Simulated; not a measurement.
# How the smearing shapes the phonons of Zn-Ta-Zn stack of (111) layers

Does Zn-Ta-Zn stack of (111) layers have a Kohn anomaly or a soft branch that a wide smearing hides? The first relaxation steps of the session are not shown, so no cell shown is the starting entry, unless a step says so.

Calculated with an electronic-structure code; DFT LDA, scalar-relativistic, plane waves, PAW.

## 1. The cell after earlier relaxation steps

The cell holds 3 atoms: 2 Zn and 1 Ta. Cell: a = 2.683 Å, b = 2.683 Å, c = 33.431 Å, α = 90.0°, β = 90.0°, γ = 120.0°. Vacuum lies along c.

Structure file:

```cif
data_structure
_symmetry_space_group_name_H-M 'P 1'
_symmetry_Int_Tables_number 1
_cell_length_a 2.6831
_cell_length_b 2.6831
_cell_length_c 33.4310
_cell_angle_alpha 90.000
_cell_angle_beta 90.000
_cell_angle_gamma 120.000
_cell_volume 208.42
loop_
_atom_site_label
_atom_site_type_symbol
_atom_site_fract_x
_atom_site_fract_y
_atom_site_fract_z
_atom_site_occupancy
Zn1 Zn 0.00000 0.00000 0.16409 1
Ta2 Ta 0.33333 0.66667 0.23654 1
Zn3 Zn 0.66667 0.33333 0.30898 1
```

## 2. Tight relaxation

Residual forces and stress shift phonon frequencies, so the cell is relaxed again, with tight thresholds and the mesh and smearing of this input. Earlier relaxation steps are not shown.

Contents of input.yaml:

```yaml
crystal:
  lattice:
    - [2.6830838569, 2.6266e-06, 0.0]
    - [-1.3415442031, 2.3236174673, 0.0]
    - [0.0, 0.0, 33.4309830771]
  atoms:
    - { symbol: Zn, position: [0.0, 0.0, 0.1640943525] }
    - { symbol: Ta, position: [0.3333333333, 0.6666666667, 0.2365394096] }
    - { symbol: Zn, position: [0.6666666667, 0.3333333333, 0.3089844668] }
  periodic: [true, true, false]
kpoints:
  mp_grid: { grid: [12, 12, 1] }
hamiltonian:
  xc: lda
scf:
  occupations: { method: methfessel_paxton, width: 0.2 }
output:
  forces: true
  stress: true
  eigenvalues: true
  write_density: true
  write_potential: true
  elf: true
  volumetric_format: npy
relax:
  adjacent_minimum: "off"
  f_tol: 0.001
  max_steps: 60
  cell: { stress_2d_tol: 0.002 }
```

The run is started by

```
> dft run input.yaml --threads 4 --pin off --max-ram 8192MiB --backend cpu --events-out ev --progress --plain --runs-dir out
```

Numbers of over 12 decimals in the logs are rounded to 6 here.

The program printed:

```text
[the first part of the log is left out]
  E_paw        = -11655.732429  (= ΣΔE_a)
  E_vpaw       = -904.273637  (= ΣTr[D̂ρ^β])
  E_aug_tail   = -0.000591  (compensation charges beyond the density's cutoff)
  E_ewald      = 56902.280314
  E_core_change = 3.373185  (= ΣΔE_core)
  E_smearing   = -0.004333  (= −TS)
  E_closure    = 0.000000  (closes the sum)
  Σ components = -16173.630859   (vs F -16173.630859, Δ=0.00e0)
--- Forces (eV/Å), atoms counted from 1 ---
  atom   1  Zn    -0.00000000     0.00000000    -0.00000419
  atom   2  Ta     0.00000000     0.00000000     0.00000000
  atom   3  Zn     0.00000000    -0.00000000     0.00000419
  max |Σ_I F_I| component: 3.70e-17 eV/Å
--- 2D stress c σ (N/m, compression-positive) ---
       -0.001621       0.000000       0.000000
        0.000000      -0.001621      -0.000000
        0.000000      -0.000000      -0.000000
  P = ½ c Tr σ = -0.0016 N/m
--- Band table (eV; the first three rows and the last of 19) ---
  k-point 0: bands = ["-72.7327", "-39.5159", "-38.2211", "-38.2211", "-14.3949", "-13.6288", "-13.0035", "-12.4946", "-12.4946", "-12.4913", "-12.4913", "-12.0401", "-12.0401", "-12.0320", "-12.0320", "-12.0040", "-10.3514", "-6.8702", "-6.1479", "-4.4215", "-4.4215", "-0.8797", "-0.5310"]
  k-point 1: bands = ["-72.7177", "-39.4931", "-38.3751", "-38.2545", "-14.1622", "-13.4775", "-12.9137", "-12.5188", "-12.5158", "-12.4488", "-12.4455", "-12.1049", "-12.0764", "-12.0482", "-12.0405", "-11.9560", "-10.0651", "-6.6462", "-6.0716", "-4.7804", "-4.0829", "-0.9656", "-0.7100"]
  k-point 2: bands = ["-72.6765", "-39.4304", "-38.7822", "-38.3447", "-13.5560", "-13.1232", "-12.7372", "-12.5530", "-12.5489", "-12.3215", "-12.3183", "-12.2496", "-12.1476", "-12.0707", "-12.0632", "-11.7788", "-9.2658", "-6.0935", "-5.9729", "-5.3831", "-3.0949", "-1.6305", "-0.6898"]
  k-point 18: bands = ["-72.4755", "-39.6874", "-39.6874", "-39.1213", "-12.6288", "-12.5582", "-12.5582", "-12.5133", "-12.4255", "-12.4255", "-12.4143", "-12.4130", "-12.2269", "-12.2269", "-7.0201", "-7.0201", "-5.9005", "-5.9005", "-5.1929", "-3.0190", "-2.1598", "-2.1598", "-1.0960"]
--- Relaxed structure (6 steps of the walk, 6 accepted, 1 SCFs on fresh bases) ---
  F+E_penalty+E_count = -16173.63085924 eV   max|allowed force component| = 4.191e-6 eV/Å   (the final SCF, on the basis selected at the relaxed cell)
  cell:  # Å, volume = 207.6949 Å³
    - [2.678385, 2.6219701356927334e-6, 0]
    - [-1.339195, 2.319548, 0]
    - [0, 0, 33.4309830771]
  atoms:
    - { symbol: Zn, position: [-2.0927411351556756e-19, 0, 0.163867] }
    - { symbol: Ta, position: [0.333333, 0.666667, 0.236539] }
    - { symbol: Zn, position: [0.666667, 0.333333, 0.309211] }
```

The job ended after 13 s (4 threads of Arm Neoverse V2, shared host; peak memory 0.58 GiB).

Step by step:

| step | energy less that of the first step (eV) | largest force component (eV/Å) | volume (Å³) |
| --- | --- | --- | --- |
| 1 | 0.0000 | 0.0057 | 208.42 |
| 2 | -0.0001 | 0.0015 | 208.14 |
| 3 | -0.0002 | 0.0096 | 207.56 |
| 4 | -0.0002 | 0.0061 | 207.60 |
| 5 | -0.0002 | 0.0004 | 207.67 |
| 6 | -0.0002 | 0.0000 | 207.69 |
| 7 | -0.0002 | 0.0000 | 207.69 |

The log counts 1 steps on a newly chosen plane-wave basis, not all of them marked here; energy and pressure can jump at such steps.

| cell as run | before | after | change |
| --- | --- | --- | --- |
| a (Å) | 2.683 | 2.678 | -0.2 % |
| b (Å) | 2.683 | 2.678 | -0.2 % |

Final coordinates:

```cif
data_structure
_symmetry_space_group_name_H-M 'P 1'
_symmetry_Int_Tables_number 1
_cell_length_a 2.6784
_cell_length_b 2.6784
_cell_length_c 33.4310
_cell_angle_alpha 90.000
_cell_angle_beta 90.000
_cell_angle_gamma 120.000
_cell_volume 207.69
loop_
_atom_site_label
_atom_site_type_symbol
_atom_site_fract_x
_atom_site_fract_y
_atom_site_fract_z
_atom_site_occupancy
Zn1 Zn 0.00000 0.00000 0.16387 1
Ta2 Ta 0.33333 0.66667 0.23654 1
Zn3 Zn 0.66667 0.33333 0.30921 1
```

Numbers from this step:

```
metallic on mesh  : yes
gap on the k-mesh : 0 eV
```

Electrostatic potential energy in the ca plane at fractional y = 0.333, with atoms of Zn within 0.2 Å of it. With pseudopotentials it is smooth inside the atoms' cores, unlike the true potential.

Ten even steps from '0' (-35 eV) to '9' (0 eV), each cell a mean:
```
99999999999998777888755678720148999999999999
99999999999999888998877788500016999999999999
99999999999999888999877888400005899999999999
99999999999999888998777788500016999999999999
99999999999998767888644578741258999999999999
99999999999997535787411368887789999999999999
99999999999987424787400368888889999999999999
99999999999997545787522468876689999999999999
```
Columns run along c (16.0 Å, from fractional 0.00 to 0.48 of the cell; values clipped at the 3rd and 97th percentile), rows up along a (2.7 Å). Atoms in or near the plane, at fractional coordinates: Zn at (0.31, 0.67).

Valence density in the ca plane at fractional y = 0.333, with atoms of Zn within 0.2 Å of it. It is the smooth field of the valence electrons, not physical close to the nuclei.

Ten steps, logarithmic in the rise over the least value, from '0' (0 e/Å³) to '9' (28 e/Å³), each cell a mean:
```
00000000000001111111122111124421000000000000
00000000000000111001111111258741000000000000
00000000000000111001111111269951000000000000
00000000000000111111111111247731000000000000
00000000000001111111122211123320000000000000
00000000000001222111233211111110000000000000
00000000000001222111244311111100000000000000
00000000000001222111233211111110000000000000
```
Columns run along c (16.0 Å, from fractional 0.00 to 0.48 of the cell), rows up along a (2.7 Å). Atoms in or near the plane, at fractional coordinates: Zn at (0.31, 0.67).

ELF in the ca plane at fractional y = 0.333, with atoms of Zn within 0.2 Å of it. It is the smooth field of the valence electrons, not physical close to the nuclei.

Ten even steps from '0' (0.00) to '9' (0.55), each cell a mean:
```
00000000023555444455444456431233442100000000
00000000013566554557776786310023442100000000
00000000013566655467888896300013442100000000
00000000013566554556666676410023442100000000
00000000023554434454455445432234442100000000
00000000123544333453588534544445542100000000
00000000123543333453599634555566542100000000
00000000123544333453478534544445542100000000
```
Columns run along c (16.0 Å, from fractional 0.00 to 0.48 of the cell), rows up along a (2.7 Å). Atoms in or near the plane, at fractional coordinates: Zn at (0.31, 0.67).

## 3. Wavevectors along a line: Fermi–Dirac smearing of 0.1 eV

Each wavevector is solved by itself, so no interpolation smooths a dip of the branch.

Contents of input.yaml:

```yaml
crystal:
  lattice:
    - [2.6783852353, 2.622e-06, 0.0]
    - [-1.3391948884, 2.3195483439, 0.0]
    - [0.0, 0.0, 33.4309830771]
  atoms:
    - { symbol: Zn, position: [0.0, 0.0, 0.1638674279] }
    - { symbol: Ta, position: [0.3333333333, 0.6666666667, 0.2365394096] }
    - { symbol: Zn, position: [0.6666666667, 0.3333333333, 0.3092113914] }
  periodic: [true, true, false]
kpoints:
  mp_grid: { grid: [18, 18, 1] }
hamiltonian:
  xc: lda
scf:
  occupations: { method: fermi_dirac, width: 0.1 }
output:
  eigenvalues: true
phonons:
  method: dfpt
  qpoints:
    - [0, 0, 0]
    - [0.166666667, 0.0, 0.0]
    - [0.333333333, 0.0, 0.0]
    - [0.5, 0.0, 0.0]
```

The program printed:

```text
Warning: crystal.symmetry: narrowed to the stabiliser of the run's FFT grids — unitary ops 12 → 6. A phonons.method: dfpt run fills in the rows of the dynamical matrix that it does not solve by its symmetry operations, which is exact only for operations that map its FFT grids onto themselves: filled in by any other, the frequencies could depend on the order in which like atoms are typed, or, by more than the grids' own error, on where the crystal sits among the grids' points. Excluded: 6 operations. The run can therefore solve more perturbations, solve them on more k-points, or both, and cost more. [rest of the remark cut]
The run solves and reports these wavevectors of phonons.qpoints, in the list's order, at another value: [0.166666667, 0.0, 0.0] as [0.166667, 0.0, 0.0], [0.333333333, 0.0, 0.0] as [0.333333, 0.0, 0.0].
[...]
Crystal: 3 atoms, lattice volume = 207.695 Å³
Basis set: ecut = 420 eV, 4113 PW (Γ), exchange–correlation on 36×36×450 points (8 copies of the dense FFT grid, shifted against one another)
Bands: 23, of which v1, the nominal top of the filled ones, is band 19 counted from 1 (18 counted from 0)
Symmetry: 12 space group operations
k-points: 37 of 324 (irreducible under 6 space group operations, time reversal used)
[...]
SCF iter   1: F=—  HF=-16173.713820 eV  |F-HF|=—  |Δ(HF+E_count)|=         —  Δρ=6.29e-3  dr2=4.31e-1  ethr=1.77e-3  ⟨swp⟩=16.9  Hψ=8247  notcnv=0
[...]
SCF iter   9: F=-16173.673102 eV  HF=-16173.673102 eV  |F-HF|=1.08e-9  |Δ(HF+E_count)|=   8.24e-9  Δρ=6.07e-8  dr2=2.64e-12  ethr=1.00e-12  ⟨swp⟩=13.4  Hψ=9507  notcnv=0
SCF 1 converged in 9 iterations: F = -16173.673102 eV  dr2 = 2.64e-12
[...]
NSCF: frozen V_eff on 37 k-points
[...]
DFPT response loops at q = (0, 0, 0) (fractional): preconditioner auto → none (partly filled bands, converged f_vac=0.730); β = 0.50; Broyden in place of MSR1
[...]
SCF converged after 9 iterations
Free energy (F): -16173.673102 eV
[...]
Internal energy: -16173.619320 eV  (E = F + TS)
E sigma→0 (E₀):  -16173.646211 eV
Entropy (-TS):   -0.053782 eV (-17.927 meV/atom)
Fermi energy:    -5.340343 eV
[...]
--- Band table (eV; the first three rows and the last of 37) ---
  k-point 0: bands = [... 15 lower, -11.9994, -10.3645, -6.8658, -6.1478, -4.4417, -4.4417, -0.8817, -0.5339]
  k-point 1: bands = [... 15 lower, -11.9762, -10.2377, -6.7648, -6.1113, -4.6114, -4.2906, -0.8061, -0.7390]
  k-point 2: bands = [... 15 lower, -11.9140, -9.8603, -6.4759, -6.0281, -5.0275, -3.8426, -1.2110, -0.5807]
  k-point 36: bands = [... 15 lower, -7.0218, -5.9164, -5.9164, -5.1772, -3.0089, -2.1594, -2.1594, -1.0928]
--- Phonons (Γ-DFPT): 6 representative perturbations + reference (Σ response iterations 24) ---
  ASR residual: 2.872e-4 → 0.000e0 eV/Å²; symmetrization residual: 3.440e-5 eV/Å²
  The last average, over the group as it would stand without the narrowing to the FFT grids, took up to 6.822e-7 eV/Å² of the zone centre's force constants
  ASR residual per site (eV/Å²): 1.65e-4 2.87e-4 1.31e-4
  Γ frequencies (cm⁻¹): 0.00 0.00 0.00 60.65 60.65 79.90 79.90 116.49 135.30
  non-analytic LO–TO correction: not included (Born effective charges unavailable; polar crystals: no LO–TO splitting at Γ)
--- Phonons (arbitrary-q DFPT): 4 explicit q-points ---
  q = [0, 0, 0] (of the zone-centre solve; hermiticity 6.73e-6, symmetrization 3.37e-6, taken by the last average 1.33e-7): -0.00 -0.00 0.00 60.65 60.65 79.90 79.90 116.49 135.30
  q = [0.166667, 0, 0] (6 solved perturbations in 1485 linear systems a pass and spin channel, the states on 324 of 324 k-point pairs; hermiticity 2.96e-6, symmetrization 3.05e-9, taken by the last average 3.73e-6): 29.95 33.88 72.46 73.72 86.54 88.01 106.05 134.40 135.61
[...]
sum rule: each row above includes the acoustic sum rule's correction from the zone centre's row sums; it moved no ω² by more than (0.83 cm⁻¹)²
```

Elapsed: 8.5 min, on 4 threads; peak memory 3.2 GiB; 33 min of CPU time.

Each wavevector solved by linear response. Table of frequency by |q| along the line; 7 of 9 lines:

| \|q\| along the line (Å⁻¹) | mode 1 (cm⁻¹) | mode 2 (cm⁻¹) | mode 3 (cm⁻¹) | mode 4 (cm⁻¹) | mode 5 (cm⁻¹) | mode 6 (cm⁻¹) | mode 7 (cm⁻¹) |
| --- | --- | --- | --- | --- | --- | --- | --- |
| 0.000 | 0 | 0 | 0 | 60.6 | 60.6 | 79.9 | 79.9 |
| 0.452 | 29.9 | 33.9 | 72.5 | 73.7 | 86.5 | 88.0 | 106 |
| 0.903 | 23.9 | 52.4 | 95.1 | 102 | 104 | 109 | 142 |
| 1.354 | -59.2 | 70.1 | 105 | 109 | 114 | 115 | 156 |

[end of part 1 of 2]

[Logs are printed without paths, hosts, clocks, repeated set-up lines and the standing remarks that a program may print on its own settings, such as how far it seeks lower states.]

[Hosts, paths, dates, database ids (printed as entryN), source tags and the programs' standing remarks are cut or masked in the printed files.]
